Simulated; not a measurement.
Entries from a set of simulations; values are calculated unless marked as measured.

```
GeW (invented, zincblende type): runs on the way to band edges
1.0
     0.00000    2.85265    2.85265
     2.85265    0.00000    2.85265
     2.85265    2.85265    0.00000
W Ge
1 1
Direct
  0.00000 0.00000 0.00000
  0.75000 0.75000 0.75000
# method: DFT PBE, scalar-relativistic, plane waves, PAW
# program: unnamed code
# settings of one run: cutoff 420 eV, 12×12×12 k-mesh, Gaussian occupations, smearing width 0.1 eV
# cost: 4 runs, 23 s in all on 2 threads of Arm Neoverse V1, shared host (the runs of this entry)
# notes: The structure was built from a prototype and need not be the compound’s stable phase. Spin–orbit coupling is left out, which can shift and split bands of the heavier elements. The structure was built on a prototype and is not known to exist; its stability against other structures was not tested.
# volume per atom: 23.2 Å³
# gap on the k-mesh of the ground state: 0 eV
```

[Launcher and loader lines and one remark on files are left out of these logs.]

[Logs are printed without paths, hosts, clocks, repeated set-up lines and the standing remarks that a program may print on its own settings, such as how far it seeks lower states.]

[Hosts, paths, dates, database ids (printed as entryN), source tags and the programs' standing remarks are cut or masked in the printed files.]
